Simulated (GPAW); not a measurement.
Records of electronic-structure calculations.

### Cutoff, mesh and smearing for S/Ti(0001)

The cell holds 5 atoms: 4 Ti and 1 S. Cell: a = 2.950 Å, b = 2.950 Å, c = 25.227 Å, α = 90.0°, β = 90.0°, γ = 60.0°. Vacuum lies along c.

```
method                              : GPAW, PAW setups; slab in vacuum (and 1 further level or step)
program                             : GPAW 26.7.0
settings of one run                 : mode pw, cutoff 400 eV, PBE, k mesh (12, 12), fermi-dirac smearing, smearing width 0.1 eV, nbands 140, dipole on, probe 5.8 Å
cost                                : 10 runs, 37 min in all on 1 thread of Intel Xeon Platinum 8488C (Sapphire Rapids), shared host (the runs of this entry)
notes                               : The runs had no spin polarisation, so a magnetic state, which thin layers of d-metal atoms can have, wasn’t tested. The in-plane lattice was kept as typed, which isn’t the functional’s own and leaves some strain; spin-orbit coupling and temperature are left out.
work function, upper and lower face : 5.858 and 4.434 eV
dipole along the normal             : -0.0593 e Å
```

With plane waves and PBE the work function is 5.86 eV on the upper face and 4.43 eV on the lower. The two faces differ by 1.4 eV, the step that the slab's dipole makes (e p/(ε0 A) gives 1.4 eV), so the dipole layer is needed.

[Logs are printed without paths, hosts, clocks, repeated set-up lines and the standing remarks that a program may print on its own settings, such as how far it seeks lower states.]

[Hosts, paths, dates, database ids (printed as entryN), source tags and the programs' standing remarks are cut or masked in the printed files.]
